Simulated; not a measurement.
# Li on Cu(110): change of the work function, part 4 of 5

How does Li on the shortbridge site change the work function of Cu(110) as the layer fills?

Plane-wave DFT, PBE, built-in PAW.

So far, work function, upper face (eV): step 2 (the clean slab) 4.35; step 3 (21 atoms, coverage 0.25 ML, cell 2x2) 2.15; step 4 (22 atoms, coverage 0.5 ML, cell 2x2) 2.51; step 5 (6 atoms, coverage 1 ML, cell 1x1) 3.42.

## Step 7: The slab at 0.25 ML, atoms frozen

This step: plane-wave DFT, PBE, built-in PAW.

System of this step: Li/Cu(110). The cell holds 21 atoms: 20 Cu and 1 Li. Cell: a = 7.220 Å, b = 5.105 Å, c = 25.464 Å, α = 90.0°, β = 90.0°, γ = 90.0°. Vacuum lies along c.

To see where the charge goes, the covered slab, the bare substrate and the adsorbate layer are each run at the same frozen positions and on the same grid.

File input.yaml:

```yaml
crystal:
  lattice:
    - [7.22, 0.0, 0.0]
    - [0.0, 5.1053109602, 0.0]
    - [0.0, 0.0, 25.4635091535]
  atoms:
    - { symbol: Cu, position: [0.0, 0.0, 0.3534469639] }
    - { symbol: Cu, position: [0.25, 0.25, 0.40357076] }
    - { symbol: Cu, position: [0.0, -1.07815e-05, 0.4526604068] }
    - { symbol: Cu, position: [0.2506335618, 0.25, 0.5067867068] }
    - { symbol: Cu, position: [0.0, -0.0059224262, 0.5500520204] }
    - { symbol: Cu, position: [0.0, 0.5, 0.3534469639] }
    - { symbol: Cu, position: [0.25, 0.75, 0.40357076] }
    - { symbol: Cu, position: [0.0, 0.5000107815, 0.4526604068] }
    - { symbol: Cu, position: [0.2533279587, 0.75, 0.5056757646] }
    - { symbol: Cu, position: [0.0, 0.5059224262, 0.5500520204] }
    - { symbol: Cu, position: [0.5, 0.0, 0.3534469639] }
    - { symbol: Cu, position: [0.75, 0.25, 0.40357076] }
    - { symbol: Cu, position: [0.5, 0.0008370604, 0.4535990118] }
    - { symbol: Cu, position: [0.7493664382, 0.25, 0.5067867068] }
    - { symbol: Cu, position: [0.5, 0.0004318095, 0.552765662] }
    - { symbol: Cu, position: [0.5, 0.5, 0.3534469639] }
    - { symbol: Cu, position: [0.75, 0.75, 0.40357076] }
    - { symbol: Cu, position: [0.5, 0.4991629396, 0.4535990118] }
    - { symbol: Cu, position: [0.7466720413, 0.75, 0.5056757646] }
    - { symbol: Cu, position: [0.5, 0.4995681905, 0.552765662] }
    - { symbol: Li, position: [0.0, 0.25, 0.6297836662] }
kpoints:
  mp_grid: { grid: [4, 6, 1] }
hamiltonian:
  xc: pbe
scf:
  occupations: { method: fermi_dirac, width: 0.1 }
  convergence: { dr2_threshold: 1.0e-08 }
efield:
  axis: 3
  dipole_correction: true
  ramp_position: 0.97
  ramp_width: 0.06
output:
  write_potential: true
  write_density: true
  volumetric_format: npy
```

Run with:

```console
> dft run input.yaml --threads 4 --pin off --max-ram 12288MiB --backend cpu --events-out ev --progress --plain --runs-dir out
```

Numbers of over 12 decimals in the logs are rounded to 6 here.

The program printed:

```text
[...]
Crystal: 21 atoms, lattice volume = 938.594 Å³
Basis set: ecut = 420 eV, 18341 PW (Γ)
Bands: 230, of which v1, the nominal top of the filled ones, is band 192 counted from 1 (191 counted from 0)
Symmetry: 4 space group operations
[...]
k-points: 12 of 24
[...]
SCF iter   1: F=—  HF=-132700.993252 eV  |F-HF|=—  |Δ(HF+E_count)|=         —  Δρ=2.29e-3  dr2=4.96e-1  ethr=1.77e-3  p=0.430 e·Å  D=8.28e-2 V/Å  ΔV_dip=-2.11 eV  dr2_dipole=1.10e-1  V_vac-E_F(+/−)=2.17/4.28 eV  ⟨swp⟩=8.6  Hψ=12473  notcnv=0  defer=158
[...]
SCF iter  14: F=-132700.988700 eV  HF=-132700.988700 eV  |F-HF|=3.40e-8  |Δ(HF+E_count)|=   1.00e-7  Δρ=9.80e-7  dr2=9.35e-9  ethr=2.61e-12  p=0.425 e·Å  D=8.20e-2 V/Å  ΔV_dip=-2.09 eV  dr2_dipole=1.67e-9  V_vac-E_F(+/−)=2.15/4.24 eV  ⟨swp⟩=17.5  Hψ=12186  notcnv=0
SCF 1 converged in 14 iterations: F = -132700.988700 eV  dr2 = 9.35e-9
[...]
SCF converged after 14 iterations
Free energy (F): -132700.988700 eV
[...]
Internal energy: -132700.678350 eV  (E = F + TS)
E sigma→0 (E₀):  -132700.833525 eV
Entropy (-TS):   -0.310349 eV (-14.779 meV/atom)
Fermi energy:    1.941773 eV
Dipole field:    D = 0.082011 V/Å  (p = 0.425390 e·Å, saw-weighted, corrected)
Work function:   Φ+ = 2.1540 eV   Φ− = 4.2422 eV
[...]
--- Band table (eV; the first three rows and the last of 12) ---
  k-point 0: bands = [... 188 lower, 1.5932, 1.8344, 1.9051, 1.9470, 2.0678, 2.3351, 2.5808, 2.6060, ... 34 higher]
  k-point 1: bands = [... 188 lower, 1.0581, 1.1278, 1.6272, 1.9163, 2.0405, 2.0805, 2.7538, 2.8205, ... 34 higher]
  k-point 2: bands = [... 188 lower, 1.0813, 1.1659, 1.3418, 1.6226, 1.7894, 2.4065, 2.4439, 3.0154, ... 34 higher]
  k-point 11: bands = [... 188 lower, 0.5481, 1.7648, 1.7882, 1.9886, 2.0298, 3.4877, 3.4897, 3.5066, ... 34 higher]
```

Elapsed: 3.2 min, on 4 threads of Arm Neoverse V1, shared host; peak memory 5.2 GiB; 12 min of CPU time.

This step gave:

```yaml
energy_at_zero_smearing: -132700.8335 eV
work_function_upper_face: 2.154 eV
work_function_lower_face: 4.242 eV
dipole_along_the_normal: 0.4254 e·Å
step_between_the_vacuum_levels: -2.088 eV
```

The work function of the upper face is 2.15 eV.

## Step 8: The substrate of the 0.25 ML cell alone

System of this step: Li/Cu(110), substrate alone, atoms held. The cell holds 20 atoms: 20 Cu. Cell: a = 7.220 Å, b = 5.105 Å, c = 25.464 Å, α = 90.0°, β = 90.0°, γ = 90.0°. Vacuum lies along c.

The second part, atoms unmoved.

Edit input.yaml of step 7 so:

```diff
@@ -26,3 +26,2 @@
     - { symbol: Cu, position: [0.5, 0.4995681905, 0.552765662] }
-    - { symbol: Li, position: [0.0, 0.25, 0.6297836662] }
 kpoints:
```

The program printed:

```text
[...]
Crystal: 20 atoms, lattice volume = 938.594 Å³
Basis set: ecut = 420 eV, 18341 PW (Γ)
Bands: 228, of which v1, the nominal top of the filled ones, is band 190 counted from 1 (189 counted from 0)
Symmetry: 4 space group operations
[...]
k-points: 12 of 24
[...]
SCF iter   1: F=—  HF=-132496.235725 eV  |F-HF|=—  |Δ(HF+E_count)|=         —  Δρ=1.89e-3  dr2=1.36e-1  ethr=1.77e-3  p=-0.015 e·Å  D=-2.97e-3 V/Å  ΔV_dip=0.08 eV  dr2_dipole=4.03e-3  V_vac-E_F(+/−)=4.30/4.22 eV  ⟨swp⟩=8.2  Hψ=12298  notcnv=0  defer=157
[...]
SCF iter  11: F=-132496.243901 eV  HF=-132496.243901 eV  |F-HF|=4.19e-8  |Δ(HF+E_count)|=   5.63e-8  Δρ=8.64e-7  dr2=6.19e-9  ethr=2.63e-12  p=-0.012 e·Å  D=-2.35e-3 V/Å  ΔV_dip=0.06 eV  dr2_dipole=2.22e-10  V_vac-E_F(+/−)=4.36/4.30 eV  ⟨swp⟩=16.8  Hψ=14769  notcnv=0
SCF 1 converged in 11 iterations: F = -132496.243901 eV  dr2 = 6.19e-9
[...]
SCF converged after 11 iterations
Free energy (F): -132496.243901 eV
[...]
Internal energy: -132495.992855 eV  (E = F + TS)
E sigma→0 (E₀):  -132496.118378 eV
Entropy (-TS):   -0.251047 eV (-12.552 meV/atom)
Fermi energy:    1.012675 eV
Dipole field:    D = -0.002343 V/Å  (p = -0.012151 e·Å, saw-weighted, corrected)
Work function:   Φ+ = 4.3568 eV   Φ− = 4.2972 eV
[...]
--- Band table (eV; the first three rows and the last of 12) ---
  k-point 0: bands = [... 186 lower, -0.1357, 0.7711, 0.9449, 1.0504, 1.2171, 1.4427, 1.5160, 1.6991, ... 34 higher]
  k-point 1: bands = [... 186 lower, -0.0303, 0.2099, 0.2585, 0.7706, 1.0263, 1.2624, 1.6825, 2.1052, ... 34 higher]
  k-point 2: bands = [... 186 lower, 0.0814, 0.2140, 0.2848, 0.4557, 0.7761, 1.1185, 1.5803, 2.1556, ... 34 higher]
  k-point 11: bands = [... 186 lower, -0.3433, -0.3363, 1.1747, 1.1812, 1.2089, 1.2331, 2.6213, 2.6386, ... 34 higher]
```

It took 2.9 min on 4 threads; peak memory 5.1 GiB; 11 min of CPU time.

Numbers from this step:

- energy at zero smearing: -132496.1184 eV
- work function, upper face: 4.357 eV
- work function, lower face: 4.297 eV
- dipole along the normal: -0.01215 e·Å
- step between the vacuum levels: 0.05965 eV

The work function of the upper face is 4.36 eV.

## Step 9: The adsorbate layer of the 0.25 ML cell alone

System of this step: Li/Cu(110), adsorbate layer alone, atoms held. The cell holds 1 atom: 1 Li. Its edges and angles: a = 7.220 Å, b = 5.105 Å, c = 25.464 Å, α = 90.0°, β = 90.0°, γ = 90.0°. Vacuum lies along c.

The third part; a free layer of atoms may carry a moment, so spin is on.

input.yaml, the sections that differ from step 8:

```yaml
crystal:
  lattice:
    - [7.22, 0.0, 0.0]
    - [0.0, 5.1053109602, 0.0]
    - [0.0, 0.0, 25.4635091535]
  atoms:
    - { symbol: Li, position: [0.0, 0.25, 0.6297836662], spin: 1.0 }
magnetization:
  spin_polarized: true
# kpoints, hamiltonian, scf, efield, output: as in step 8
```

The program printed:

```text
[...]
Crystal: 1 atoms, lattice volume = 938.594 Å³
Basis set: ecut = 420 eV, 18341 PW (Γ)
Bands: 6, of which v1, the nominal top of the filled ones, is band 2 counted from 1 (1 counted from 0)
Symmetry: 4 space group operations
k-points: 12 of 24
[...]
Starting moments: Σ|m| = 1 μB on 1 of 1 site
[...]
SCF iter   1: F=—  HF=-202.336040 eV  |F-HF|=—  |Δ(HF+E_count)|=         —  Δρ=1.44e-2 (↑1.44e-2 ↓1.40e-2)  dr2=1.06e-2  dr2_m=1.73e0  M=0.428 μB ∫|m|=0.428 μB  β_m=0.30  ethr=3.17e-4  p=-0.000 e·Å  D=-6.99e-9 V/Å  ΔV_dip=0.00 eV  dr2_dipole=7.83e-13  V_vac-E_F(+/−)=2.94/2.94 eV  ⟨swp⟩=1.2  Hψ=2019  notcnv=0
[...]
eigensolver tolerance schedule calibrated: the retry pair's looser diagonalisation under-reported the residual by θ = 0.10 (0.10/decade); ethr = c·dr2/N_el runs at the constant in force after the calibration composes with the one it found (an armed cap, an earlier calibration), c = 9.9e-2
[...]
SCF iter   2: F=—  HF=-202.745264 eV  |F-HF|=—  |Δ(HF+E_count)|=   4.09e-1  Δρ=1.01e-2 (↑1.01e-2 ↓9.94e-3)  dr2=7.68e-3  dr2_m=8.66e-1  M=0.413 μB ∫|m|=0.413 μB  β_m=0.30  ethr=3.17e-4  p=-0.000 e·Å  D=-2.77e-6 V/Å  ΔV_dip=0.00 eV  dr2_dipole=2.28e-11  V_vac-E_F(+/−)=2.95/2.95 eV  ⟨swp⟩=2.0  Hψ=263  notcnv=0  κ⁻¹=1.0e0(r=1)
[...]
SCF iter   7: F=—  HF=-203.143550 eV  |F-HF|=—  |Δ(HF+E_count)|=   1.32e-2  Δρ=1.79e-3 (↑1.78e-3 ↓1.79e-3)  dr2=6.76e-7  dr2_m=2.74e-2  M=0.312 μB ∫|m|=0.312 μB  β_m=1.14  ethr=2.02e-8  p=-0.000 e·Å  D=-7.65e-7 V/Å  ΔV_dip=0.00 eV  dr2_dipole=6.38e-12  V_vac-E_F(+/−)=2.98/2.98 eV  ⟨swp⟩=3.0  Hψ=261  notcnv=0
[...]
spin-set hold released at iteration 7 (site moments contracting): the magnetisation degrees of freedom join the quasi-Newton model from the next iteration; the mixer history was flushed
SCF iter   8: F=—  HF=-203.138930 eV  |F-HF|=—  |Δ(HF+E_count)|=   4.62e-3  Δρ=2.38e-4 (↑2.38e-4 ↓2.35e-4)  dr2=9.39e-6  dr2_m=4.80e-4  M=0.266 μB ∫|m|=0.266 μB  β_m=1.20  ethr=2.02e-8  p=-0.000 e·Å  D=-2.95e-7 V/Å  ΔV_dip=0.00 eV  dr2_dipole=2.03e-12  V_vac-E_F(+/−)=2.98/2.98 eV  ⟨swp⟩=3.5  Hψ=264  notcnv=0  κ⁻¹=1.0e0(r=1)
density mixer auto → broyden: no gap read (density of states about μ 0.81 of a free-electron gas's, 18 screened modes)
SCF iter   9: F=—  HF=-203.150760 eV  |F-HF|=—  |Δ(HF+E_count)|=   1.18e-2  Δρ=7.42e-5 (↑7.42e-5 ↓6.47e-5)  dr2=1.51e-5  dr2_m=4.10e-5  M=0.225 μB ∫|m|=0.225 μB  β_m=1.20  ethr=2.02e-8  p=-0.000 e·Å  D=-5.93e-8 V/Å  ΔV_dip=0.00 eV  dr2_dipole=5.92e-14  V_vac-E_F(+/−)=2.99/2.99 eV  ⟨swp⟩=3.0  Hψ=247  notcnv=0  κ⁻¹=7.2e-5(r=2)
[...]
SCF iter  20: F=-203.162195 eV  HF=-203.162195 eV  |F-HF|=3.70e-10  |Δ(HF+E_count)|=   3.13e-8  Δρ=2.78e-8 (↑1.48e-8 ↓2.78e-8)  dr2=2.90e-11  dr2_m=2.79e-12  M=0.000 μB ∫|m|=0.000 μB  ethr=9.77e-12  p=-0.000 e·Å  D=-2.77e-8 V/Å  ΔV_dip=0.00 eV  dr2_dipole=3.01e-18  V_vac-E_F(+/−)=3.01/3.01 eV  ⟨swp⟩=2.8  Hψ=374  notcnv=0
SCF 1 converged in 20 iterations: F = -203.162195 eV  dr2 = 2.90e-11
[...]
WARN: the starting moments were not kept: the SCF closed with an absolute magnetisation of 3.7e-5 μB, where they sum to 1 μB in size (1 site). That is at most 0.1 of that sum. Measured as dr2_m measures the in/out step, that magnetisation stands 3.6e-11 eV from none, at or under the dr2_threshold of 1.0e-8 eV: it is no larger than a step whose dr2_m would equal this threshold. The system may hold no moment; this SCF  [...]
[...]
this state was not tested for a lower state beside it, because the mixer in use, unlike msr1, does not test its closes by its own steps (another_mixer; see scf.mixing.algorithm and scf.lower_state_search)
SCF converged after 20 iterations
Magnetization: 0.0000 μB (1.5000 up, 1.5000 down)
Absolute magnetization: 0.0000 μB (∫|ρ↑−ρ↓|, with the PAW one-centre terms)
[...]
Per-site moments (μB) at R_I (Å): [(2.507508558092048e-5, 2.105941)]
Free energy (F): -203.162195 eV
[...]
Internal energy: -203.107925 eV  (E = F + TS)
E sigma→0 (E₀):  -203.135060 eV
Entropy (-TS):   -0.054270 eV (-54.270 meV/atom)
Fermi energy:    -2.846323 eV
Dipole field:    D = -0.000000 V/Å  (p = -0.000000 e·Å, saw-weighted, corrected)
Work function:   Φ+ = 3.0139 eV   Φ− = 3.0139 eV
[...]
--- Band table (eV; the first three rows and the last of 24) ---
[...]
```

It took 10 s on 4 threads; peak memory 0.93 GiB.

This step gave:

| Quantity | Value |
| --- | --- |
| energy at zero smearing | -203.1351 eV |
| work function, upper face | 3.014 eV |
| dipole along the normal | -1.49e-7 e·Å |

At this spacing and smearing the free layer keeps no moment.

## Step 10: Where the charge went at 0.25 ML

This step: plane-wave DFT, PBE, built-in PAW; density difference on adsorption.

The densities of the parts are taken from that of the whole and averaged over planes; the first moment of what is left gives the step in the potential.

This step gave:

- largest charge moved: 0.007123 e/Å²
- potential step from the moved charge: -2.147 eV

Planar mean, whole system less its parts. The electron density difference by z:

| z (Å) | electron density difference (e/Å³) |
| --- | --- |
| 4.5 | 8.0e-7 |
| 5.0 | 1.6e-6 |
| 5.5 | 2.4e-6 |
| 6.0 | 9.6e-7 |
| 6.5 | -1.1e-5 |
| 7.0 | -5.5e-5 |
| 7.5 | -1.7e-4 |
| 8.0 | -2.9e-4 |
| 8.5 | 5.0e-5 |
| 9.0 | 3.5e-4 |
| 9.5 | 1.3e-4 |
| 10.0 | 1.8e-4 |
| 10.5 | -1.5e-5 |
| 11.0 | -5.9e-4 |
| 11.5 | 6.3e-5 |
| 12.0 | 5.2e-4 |
| 12.5 | 7.5e-4 |
| 13.0 | -7.3e-4 |
| 13.5 | -0.00325 |
| 14.0 | -0.00247 |
| 14.5 | 0.00297 |
| 15.0 | 0.0106 |
| 15.5 | 0.00620 |
| 16.0 | -1.6e-4 |
| 16.5 | -0.00313 |
| 17.0 | -0.00426 |
| 17.5 | -0.00318 |
| 18.0 | -0.00182 |
| 18.5 | -9.0e-4 |
| 19.0 | -4.1e-4 |
| 19.5 | -1.7e-4 |
| 20.0 | -7.2e-5 |
| 20.5 | -2.8e-5 |
| 21.0 | -1.1e-5 |
| 21.5 | -3.8e-6 |
| 22.0 | -1.3e-6 |
| 22.5 | -4.3e-7 |

Planar mean, whole system less its parts. Electrons moved below z against z:

| z (Å) | electrons moved below z (e/Å²) |
| --- | --- |
| 4 | 2.2e-7 |
| 5 | 1.2e-6 |
| 6 | 3.2e-6 |
| 7 | -1.7e-5 |
| 8 | -2.0e-4 |
| 9 | -1.1e-4 |
| 10 | 7.3e-5 |
| 11 | -1.3e-4 |
| 12 | -6.3e-5 |
| 13 | 2.8e-4 |
| 14 | -0.00237 |
| 15 | 0.00204 |
| 16 | 0.00710 |
| 17 | 0.00405 |
| 18 | 0.00108 |
| 19 | 2.1e-4 |
| 20 | 3.3e-5 |
| 21 | 4.9e-6 |
| 22 | 9.0e-7 |
| 23 | 4.5e-7 |

[end of part 4 of 5]

[Logs are printed without paths, hosts, clocks, repeated set-up lines and the standing remarks that a program may print on its own settings, such as how far it seeks lower states.]

[Hosts, paths, dates, database ids (printed as entryN), source tags and the programs' standing remarks are cut or masked in the printed files.]

[Maps of the electrostatic potential energy from the program leave out the sawtooth potential of an applied field or a dipole correction, so their vacuum need not be flat; planar profiles and work functions include it.]
